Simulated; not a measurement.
# From PBE to G0W0: MoSi2N4/MoSi2N4 (MoSi2N4 type bilayer)

Aim: the quasiparticle gap of MoSi2N4/MoSi2N4 (MoSi2N4 type bilayer), starting from PBE.

Main program and level: unnamed code; PBE, then G0W0 on it, plane waves, PAW.

## 1. The structure

The cell holds 14 atoms: 2 Mo, 8 N and 4 Si. Its edges and angles: a = 2.910 Å, b = 2.910 Å, c = 61.400 Å, α = 90.0°, β = 90.0°, γ = 120.0°. Regions: layer 1 (MoSi2N4), 7 atoms (1 Mo, 4 N and 2 Si); layer 2 (MoSi2N4), 7 atoms (1 Mo, 4 N and 2 Si). Vacuum lies along c.

As a file:

```cif
data_structure
_symmetry_space_group_name_H-M 'P 1'
_symmetry_Int_Tables_number 1
_cell_length_a 2.9100
_cell_length_b 2.9100
_cell_length_c 61.4000
_cell_angle_alpha 90.000
_cell_angle_beta 90.000
_cell_angle_gamma 120.000
_cell_volume 450.28
loop_
_atom_site_label
_atom_site_type_symbol
_atom_site_fract_x
_atom_site_fract_y
_atom_site_fract_z
_atom_site_occupancy
Mo1 Mo 0.00000 0.00000 0.41775 1
N2 N 0.33333 0.66667 0.43811 1
N3 N 0.33333 0.66667 0.39739 1
Si4 Si 0.33333 0.66667 0.46661 1
Si5 Si 0.33333 0.66667 0.36889 1
N6 N 0.66667 0.33333 0.47476 1
N7 N 0.66667 0.33333 0.36075 1
Mo8 Mo 0.00000 0.00000 0.58225 1
N9 N 0.66667 0.33333 0.60261 1
N10 N 0.66667 0.33333 0.56189 1
Si11 Si 0.66667 0.33333 0.63111 1
Si12 Si 0.66667 0.33333 0.53339 1
N13 N 0.33333 0.66667 0.63925 1
N14 N 0.33333 0.66667 0.52524 1
```

The start is a generated structure, not a measured one. At the settings of the band run the largest force is still 0.13 eV/Å. The Coulomb interaction is cut off across the vacuum.

## 2. Relaxing the structure

The structure is relaxed first.

This step: DFT, PBE-D3(BJ), plane waves, PAW; PAW set soft_1.

Contents of input.yaml:

```yaml
crystal:
  lattice:
    - [2.91, 0.0, 0.0]
    - [-1.455, 2.520133925, 0.0]
    - [0.0, 0.0, 61.4]
  atoms:
    - { symbol: Mo, position: [0.0, 0.0, 0.417752443] }
    - { symbol: "N", position: [0.3333333333, 0.6666666667, 0.4381107492] }
    - { symbol: "N", position: [0.3333333333, 0.6666666667, 0.3973941368] }
    - { symbol: Si, position: [0.3333333333, 0.6666666667, 0.4666123779] }
    - { symbol: Si, position: [0.3333333333, 0.6666666667, 0.3688925081] }
    - { symbol: "N", position: [0.6666666667, 0.3333333333, 0.4747557003] }
    - { symbol: "N", position: [0.6666666667, 0.3333333333, 0.3607491857] }
    - { symbol: Mo, position: [0.0, 0.0, 0.582247557] }
    - { symbol: "N", position: [0.6666666667, 0.3333333333, 0.6026058632] }
    - { symbol: "N", position: [0.6666666667, 0.3333333333, 0.5618892508] }
    - { symbol: Si, position: [0.6666666667, 0.3333333333, 0.6311074919] }
    - { symbol: Si, position: [0.6666666667, 0.3333333333, 0.5333876221] }
    - { symbol: "N", position: [0.3333333333, 0.6666666667, 0.6392508143] }
    - { symbol: "N", position: [0.3333333333, 0.6666666667, 0.5252442997] }
  periodic: [true, true, false]
kpoints:
  mp_grid: { grid: [9, 9, 1] }
hamiltonian:
  xc: pbe
  dispersion: d3bj
  pseudopotentials: { kind: paw, paw: { folder: soft_1 } }
scf:
  occupations: { method: fermi_dirac, width: 0.02 }
relax:
  f_tol: 0.01
  max_steps: 100
  cell: {}
```

On the command line:

```sh
> dft run input.yaml --threads 8 --pin off --max-ram 17510MiB --backend cpu --events-out ev --progress --plain --runs-dir out
```

Numbers of over 12 decimals in the logs are rounded to 6 here.

Log:

```text
Engine: dft, aarch64-unknown-linux-gnu
Pseudopotentials: kind: paw
Pseudopotential: Mo, paw, valence charge 14, recommended cutoff 420 eV (normal), soft_1/Mo.paw
Pseudopotential: N, paw, valence charge 5, recommended cutoff 420 eV (normal), soft_1/N.paw
Pseudopotential: Si, paw, valence charge 4, recommended cutoff 420 eV (normal), soft_1/Si.paw
Functional definition: PBE
  parameter kappa = 0.804
  parameter beta = 0.066725
  exchange = pbe_x(kappa = kappa, mu = beta*pi^2/3)
  correlation = pbe_c(beta = beta)
Crystal: 14 atoms, lattice volume = 450.282 Å³
Basis set: ecut = 420 eV, 8761 PW (Γ), exchange–correlation on 40×40×864 points (8 copies of the dense FFT grid, shifted against one another)
Bands: 56, of which v1, the nominal top of the filled ones, is band 42 counted from 1 (41 counted from 0)
Symmetry: 12 space group operations
Space group: P-3m1 (ITA 164), of the structure as read, at distance tolerance 7.7e-5 Å
k-points: 12 of 81
Non-local potential: Mo, projectors of the file, l = 0: 3, l = 1: 2, l = 2: 2, l = 3: 1
Non-local potential: N, projectors of the file, l = 0: 2, l = 1: 2, l = 2: 1
Non-local potential: Si, projectors of the file, l = 0: 2, l = 1: 2, l = 2: 1
PAW form: soft (Blöchl's): semilocal exchange-correlation on the pseudo side does not see the compensation charge
PAW one-centre angular grid: Mo, 590 points (default); XC on 64 Gauss nodes
PAW one-centre angular grid: N, 110 points (default); XC on 64 Gauss nodes
PAW one-centre angular grid: Si, 110 points (default); XC on 64 Gauss nodes
Initial density: superposition of atomic densities (neutral atoms: chi_scale 0, normalization atom)
Initial wavefunctions: pseudopotential atomic-orbital guess
Functional: x = pbe(κ = 0.804, μ = 0.219515), c = pbe(β = 0.066725)
SCF iter   1: F=—  HF=-15563.551704 eV  |F-HF|=—  |Δ(HF+E_count)|=         —  Δρ=1.17e-1  dr2=7.34e1  ethr=3.10e-3  ⟨swp⟩=13.4  Hψ=5167  notcnv=0  defer=19
preconditioner: auto → Resta (q_TF=auto, 2.062 Å⁻¹)  ε∞=2.1  [insulator: Δε(μ)=1.909 eV  Ē_g=13.588 eV  σ=0.020 eV  W_gap=1.00  n_scr=40 (ndim 8)  ℏωp=14.4 eV  f_vac=0.661  D(μ)=0.00/eV (n_scr^D=0)  ε∞_Penn≈2.1  vacuum switching on, ρ_ref=1.3e-2 e/Å³]
SCF iter   2: F=—  HF=-15549.177635 eV  |F-HF|=—  |Δ(HF+E_count)|=    1.44e1  Δρ=7.21e-2  dr2=3.61e1  ethr=3.10e-3  ⟨swp⟩=6.6  Hψ=2641  notcnv=0  defer=80
SCF iter   3: F=—  HF=-15544.706095 eV  |F-HF|=—  |Δ(HF+E_count)|=    4.47e0  Δρ=2.58e-2  dr2=3.48e0  ethr=3.10e-3  ⟨swp⟩=5.1  Hψ=1878  notcnv=0  defer=83
SCF iter   4: F=—  HF=-15544.119316 eV  |F-HF|=—  |Δ(HF+E_count)|=   5.87e-1  Δρ=1.15e-2  dr2=3.51e-1  ethr=3.10e-3  ⟨swp⟩=3.0  Hψ=1105  notcnv=0  defer=88
SCF iter   5: F=—  HF=-15544.155257 eV  |F-HF|=—  |Δ(HF+E_count)|=   3.59e-2  Δρ=4.79e-3  dr2=1.46e-1  ethr=4.18e-4  ⟨swp⟩=3.3  Hψ=1431  notcnv=0  defer=88
SCF iter   6: F=—  HF=-15544.133011 eV  |F-HF|=—  |Δ(HF+E_count)|=   2.22e-2  Δρ=1.98e-3  dr2=2.94e-2  ethr=1.74e-4  ⟨swp⟩=3.0  Hψ=1193  notcnv=0  defer=88
SCF iter   7: F=—  HF=-15544.133908 eV  |F-HF|=—  |Δ(HF+E_count)|=   8.97e-4  Δρ=1.03e-3  dr2=2.52e-2  ethr=3.50e-5  ⟨swp⟩=4.5  Hψ=1567  notcnv=0  defer=88
SCF iter   8: F=—  HF=-15544.131182 eV  |F-HF|=—  |Δ(HF+E_count)|=   2.73e-3  Δρ=2.91e-4  dr2=1.13e-3  ethr=3.01e-5  ⟨swp⟩=3.3  Hψ=1013  notcnv=0  defer=88
SCF iter   9: F=—  HF=-15544.131262 eV  |F-HF|=—  |Δ(HF+E_count)|=   7.98e-5  Δρ=1.01e-4  dr2=1.13e-4  ethr=1.35e-6  ⟨swp⟩=3.1  Hψ=1317  notcnv=0  defer=88
SCF iter  10: F=—  HF=-15544.131250 eV  |F-HF|=—  |Δ(HF+E_count)|=   1.16e-5  Δρ=5.09e-5  dr2=1.55e-5  ethr=1.35e-7  ⟨swp⟩=3.3  Hψ=1284  notcnv=0  defer=88
SCF iter  11: F=—  HF=-15544.131334 eV  |F-HF|=—  |Δ(HF+E_count)|=   8.36e-5  Δρ=2.20e-5  dr2=2.65e-6  ethr=1.85e-8  ⟨swp⟩=3.5  Hψ=1427  notcnv=0  defer=88
SCF iter  12: F=—  HF=-15544.131333 eV  |F-HF|=—  |Δ(HF+E_count)|=   3.42e-7  Δρ=6.55e-6  dr2=2.02e-7  ethr=3.16e-9  ⟨swp⟩=3.4  Hψ=1326  notcnv=0  defer=88
SCF iter  13: F=-15544.131333 eV  HF=-15544.131333 eV  |F-HF|=1.43e-8  |Δ(HF+E_count)|=   2.30e-9  Δρ=2.15e-6  dr2=1.99e-8  ethr=1.19e-10  ⟨swp⟩=7.2  Hψ=3222  notcnv=0
SCF 1 converged in 13 iterations: F = -15544.131333 eV  dr2 = 1.99e-8
  greatest PAW one-centre occupation: 0.999 electrons in one spin orbital (limit 2), on the Mo atom at site 7 (counted from 0), in its partial waves of l = 0
relax step   1: F+E_penalty+E_count = -15544.13133336 eV  Δ(F+E_penalty+E_count) = +0.000e0 eV  max|allowed force component| = 3.072e-1 eV/Å  Δτ_max = 0.0000 Å  P = -8.436 N/m  Ω = 450.282 Å³  fix = [c, alpha, beta]  reactions: c +0.000 N/m  (13 SCF iters, dr2 threshold 1.00e-7 eV, accepted)
[... from here on, the SCF cycles and remarks between the steps are left out ...]
relax step   2: F+E_penalty+E_count = -15544.17805956 eV  Δ(F+E_penalty+E_count) = -4.673e-2 eV  max|allowed force component| = 1.501e-1 eV/Å  Δτ_max = 0.1520 Å  P = -1.769 N/m  Ω = 446.355 Å³  energy of the carried Pulay correction = +2.076e-3 eV  fix = [c, alpha, beta]  reactions: c -0.000 N/m  (9 SCF iters, dr2 threshold 1.40e-6 eV, accepted)
relax step   3: F+E_penalty+E_count = -15544.18230598 eV  Δ(F+E_penalty+E_count) = -4.246e-3 eV  max|allowed force component| = 5.099e-2 eV/Å  Δτ_max = 0.0235 Å  P = -0.090 N/m  Ω = 445.515 Å³  energy of the carried Pulay correction = +2.523e-3 eV  fix = [c, alpha, beta]  reactions: c -0.000 N/m  (7 SCF iters, dr2 threshold 1.40e-6 eV, accepted)
relax step   4: F+E_penalty+E_count = -15544.18255128 eV  Δ(F+E_penalty+E_count) = -2.453e-4 eV  max|allowed force component| = 1.167e-2 eV/Å  Δτ_max = 0.0019 Å  P = +0.057 N/m  Ω = 445.472 Å³  energy of the carried Pulay correction = +2.545e-3 eV  fix = [c, alpha, beta]  reactions: c +0.000 N/m  (6 SCF iters, dr2 threshold 1.62e-7 eV, accepted)
relax step   5: F+E_penalty+E_count = -15544.18253080 eV  Δ(F+E_penalty+E_count) = +2.048e-5 eV  max|allowed force component| = 3.049e-3 eV/Å  Δτ_max = 0.0040 Å  P = +0.006 N/m  Ω = 445.540 Å³  energy of the carried Pulay correction = +2.509e-3 eV  fix = [c, alpha, beta]  reactions: c +0.000 N/m  (8 SCF iters, dr2 threshold 8.51e-9 eV, accepted)
relax step   6: F+E_penalty+E_count = -15544.18027313 eV  Δ(F+E_penalty+E_count) = +2.258e-3 eV  max|allowed force component| = 3.025e-3 eV/Å  Δτ_max = 0.0000 Å  P = -0.066 N/m  Ω = 445.540 Å³  fix = [c, alpha, beta]  reactions: c -0.000 N/m  stress off target by 6.58e-2 N/m on what of the cell is left free  SCF on the basis re-selected at this cell (its energy is not comparable with the rows above)  (8 SCF iters)
relax step   7: F+E_penalty+E_count = -15544.18029941 eV  Δ(F+E_penalty+E_count) = -2.628e-5 eV  max|allowed force component| = 4.929e-4 eV/Å  Δτ_max = 0.0011 Å  P = +0.003 N/m  Ω = 445.495 Å³  energy of the carried Pulay correction = +2.385e-5 eV  fix = [c, alpha, beta]  reactions: c +0.000 N/m  (7 SCF iters, dr2 threshold 1.47e-9 eV, accepted)
relax step   8: F+E_penalty+E_count = -15544.18029179 eV  Δ(F+E_penalty+E_count) = +7.621e-6 eV  max|allowed force component| = 4.985e-4 eV/Å  Δτ_max = 0.0000 Å  P = +0.002 N/m  Ω = 445.495 Å³  fix = [c, alpha, beta]  reactions: c +0.000 N/m  stress off target by 2.38e-3 N/m on what of the cell is left free  SCF on the basis re-selected at this cell (its energy is not comparable with the rows above)  (7 SCF iters)
basis re-selected at this cell: Δ(F+E_penalty+E_count) = +7.621e-6 eV, ΔP = -0.000 N/m vs the last step (what re-selecting the basis moved, of the pressure what is left beyond the Pulay correction that the steps carried, after the strain that the cell walked since its last selection, with what the two solves' SCF thresholds leave and, on support functions, any second-order correction that the steps lacked; it is no m [...]
SCF converged after 7 iterations
Free energy (F): -15544.180292 eV
Harris-Foulkes:  -15544.180292 eV  (|F-HF|=4.62e-10)
Internal energy: -15544.180292 eV  (E = F + TS)
E sigma→0 (E₀):  -15544.180292 eV
Fermi energy:    -4.466704 eV
--- Per-component energies (eV) ---
  E_band       = -1630.052234
  E_kinetic    = 2075.581238
  E_local      = -809201.607765  (includes V_loc(G=0)·N_el)
  E_nonlocal   = 656.466840
  E_hartree    = 403287.117619
  E_xc         = -1064.208503
  E_vxc        = -1247.228016  (∫ρ·V_xc dr)
  E_paw        = -9494.537583  (= ΣΔE_a)
  E_vpaw       = -487.508136  (= ΣTr[D̂ρ^β])
  E_aug_tail   = 0.007249  (compensation charges beyond the density's cutoff)
  E_ewald      = 398201.004711
  E_disp       = -4.004096  (pairwise vdW)
  E_smearing   = -0.000000  (= −TS)
  E_closure    = 0.000000  (closes the sum)
  Σ components = -15544.180292   (vs F -15544.180292, Δ=0.00e0)
--- Forces (eV/Å), atoms counted from 1 ---
  atom   1  Mo     0.00000000    -0.00000000    -0.00049852
  atom   2  N     -0.00000000    -0.00000000    -0.00021416
  atom   3  N      0.00000000    -0.00000000     0.00032915
  atom   4  Si     0.00000000    -0.00000000     0.00002900
  atom   5  Si     0.00000000    -0.00000000     0.00037288
  atom   6  N     -0.00000000     0.00000000    -0.00010509
  atom   7  N      0.00000000     0.00000000     0.00000283
  atom   8  Mo     0.00000000     0.00000000     0.00049852
  atom   9  N     -0.00000000     0.00000000    -0.00032915
  atom  10  N      0.00000000     0.00000000     0.00021416
  atom  11  Si     0.00000000     0.00000000    -0.00037288
  atom  12  Si    -0.00000000     0.00000000    -0.00002900
  atom  13  N      0.00000000    -0.00000000    -0.00000283
  atom  14  N     -0.00000000    -0.00000000     0.00010509
  max |Σ_I F_I| component: 5.55e-17 eV/Å
--- 2D stress c σ (N/m, compression-positive) ---
        0.002381       0.000000      -0.000000
        0.000000       0.002381      -0.000000
       -0.000000      -0.000000       0.000000
  P = ½ c Tr σ = 0.0024 N/m
--- Relaxed structure (6 steps of the walk, 6 accepted, 2 SCFs on fresh bases) ---
  F+E_penalty+E_count = -15544.18029179 eV   max|allowed force component| = 4.985e-4 eV/Å   (the final SCF, on the basis selected at the relaxed cell)
  cell:  # Å, volume = 445.4953 Å³
    - [2.894490, 0.0, 0]
    - [-1.447245, 2.506702, 0]
    - [0, 0, 61.4]
  atoms:
    - { symbol: Mo, position: [0, 0, 0.420392] }
    - { symbol: N, position: [0.333333, 0.666667, 0.440626] }
    - { symbol: N, position: [0.333333, 0.666667, 0.400149] }
    - { symbol: Si, position: [0.333333, 0.666667, 0.468947] }
    - { symbol: Si, position: [0.333333, 0.666667, 0.371810] }
    - { symbol: N, position: [0.666667, 0.333333, 0.477134] }
    - { symbol: N, position: [0.666667, 0.333333, 0.363497] }
    - { symbol: Mo, position: [0, 0, 0.579608] }
    - { symbol: N, position: [0.666667, 0.333333, 0.599851] }
    - { symbol: N, position: [0.666667, 0.333333, 0.559374] }
    - { symbol: Si, position: [0.666667, 0.333333, 0.628190] }
    - { symbol: Si, position: [0.666667, 0.333333, 0.531053] }
    - { symbol: N, position: [0.333333, 0.666667, 0.636503] }
    - { symbol: N, position: [0.333333, 0.666667, 0.522866] }
```

Run time: 20 s. Hardware: 8 threads of Arm Neoverse V2, shared host; peak memory 1.5 GiB; 2.5 min of CPU time.

Step by step:

| step | energy less that of the first step (eV) | largest force component (eV/Å) | volume (Å³) |
| --- | --- | --- | --- |
| 1 | 0.0000 | 0.3072 | 450.28 |
| 2 | -0.0467 | 0.1501 | 446.35 |
| 3 | -0.0510 | 0.0510 | 445.52 |
| 4 | -0.0512 | 0.0117 | 445.47 |
| 5 | -0.0512 | 0.0030 | 445.54 |
| 6* | -0.0489 | 0.0030 | 445.54 |
| 7 | -0.0490 | 0.0005 | 445.50 |
| 8* | -0.0490 | 0.0005 | 445.50 |

Relaxation steps marked * repeat the geometry before them on a plane-wave basis chosen anew for their cell, so energy and pressure can jump there.

Forces are held to the 12 operations that the run works with; a distortion that breaks them can't arise in this run.

| cell as run | before | after | change |
| --- | --- | --- | --- |
| a (Å) | 2.910 | 2.894 | -0.5 % |
| b (Å) | 2.910 | 2.894 | -0.5 % |

The atoms that moved most (Å, along periodic axes as changes of fractional coordinates times the final cell, across vacuum about the mean position):

| atom | dx | dy | dz | length |
| --- | --- | --- | --- | --- |
| Si11 | 0.000 | 0.000 | -0.179 | 0.179 |
| Si5 | 0.000 | 0.000 | 0.179 | 0.179 |
| N9 | 0.000 | 0.000 | -0.169 | 0.169 |
| N3 | 0.000 | 0.000 | 0.169 | 0.169 |
| N13 | 0.000 | 0.000 | -0.169 | 0.169 |
| N7 | 0.000 | 0.000 | 0.169 | 0.169 |
| Mo8 | 0.000 | 0.000 | -0.162 | 0.162 |
| Mo1 | 0.000 | 0.000 | 0.162 | 0.162 |

Final coordinates:

```cif
data_structure
_symmetry_space_group_name_H-M 'P 1'
_symmetry_Int_Tables_number 1
_cell_length_a 2.8945
_cell_length_b 2.8945
_cell_length_c 61.4000
_cell_angle_alpha 90.000
_cell_angle_beta 90.000
_cell_angle_gamma 120.000
_cell_volume 445.50
loop_
_atom_site_label
_atom_site_type_symbol
_atom_site_fract_x
_atom_site_fract_y
_atom_site_fract_z
_atom_site_occupancy
Mo1 Mo 0.00000 0.00000 0.42039 1
N2 N 0.33333 0.66667 0.44063 1
N3 N 0.33333 0.66667 0.40015 1
Si4 Si 0.33333 0.66667 0.46895 1
Si5 Si 0.33333 0.66667 0.37181 1
N6 N 0.66667 0.33333 0.47713 1
N7 N 0.66667 0.33333 0.36350 1
Mo8 Mo 0.00000 0.00000 0.57961 1
N9 N 0.66667 0.33333 0.59985 1
N10 N 0.66667 0.33333 0.55937 1
Si11 Si 0.66667 0.33333 0.62819 1
Si12 Si 0.66667 0.33333 0.53105 1
N13 N 0.33333 0.66667 0.63650 1
N14 N 0.33333 0.66667 0.52287 1
```

(Part 1 of 3 ends here.)

[Paths, hosts, dates, memory and timing lines, banners, echoed tables and standing remarks are left out of the program output.]

[Logs are printed without paths, hosts, clocks, repeated set-up lines and the standing remarks that a program may print on its own settings, such as how far it seeks lower states.]

[Runs of the session that timed out or met a known fault of the program may be left out.]

[Cells called generated may have been cut or substituted from an entry of the Crystallography Open Database or the Materials Project.]

[Hosts, paths, dates, database ids (printed as entryN), source tags and the programs' standing remarks are cut or masked in the printed files.]
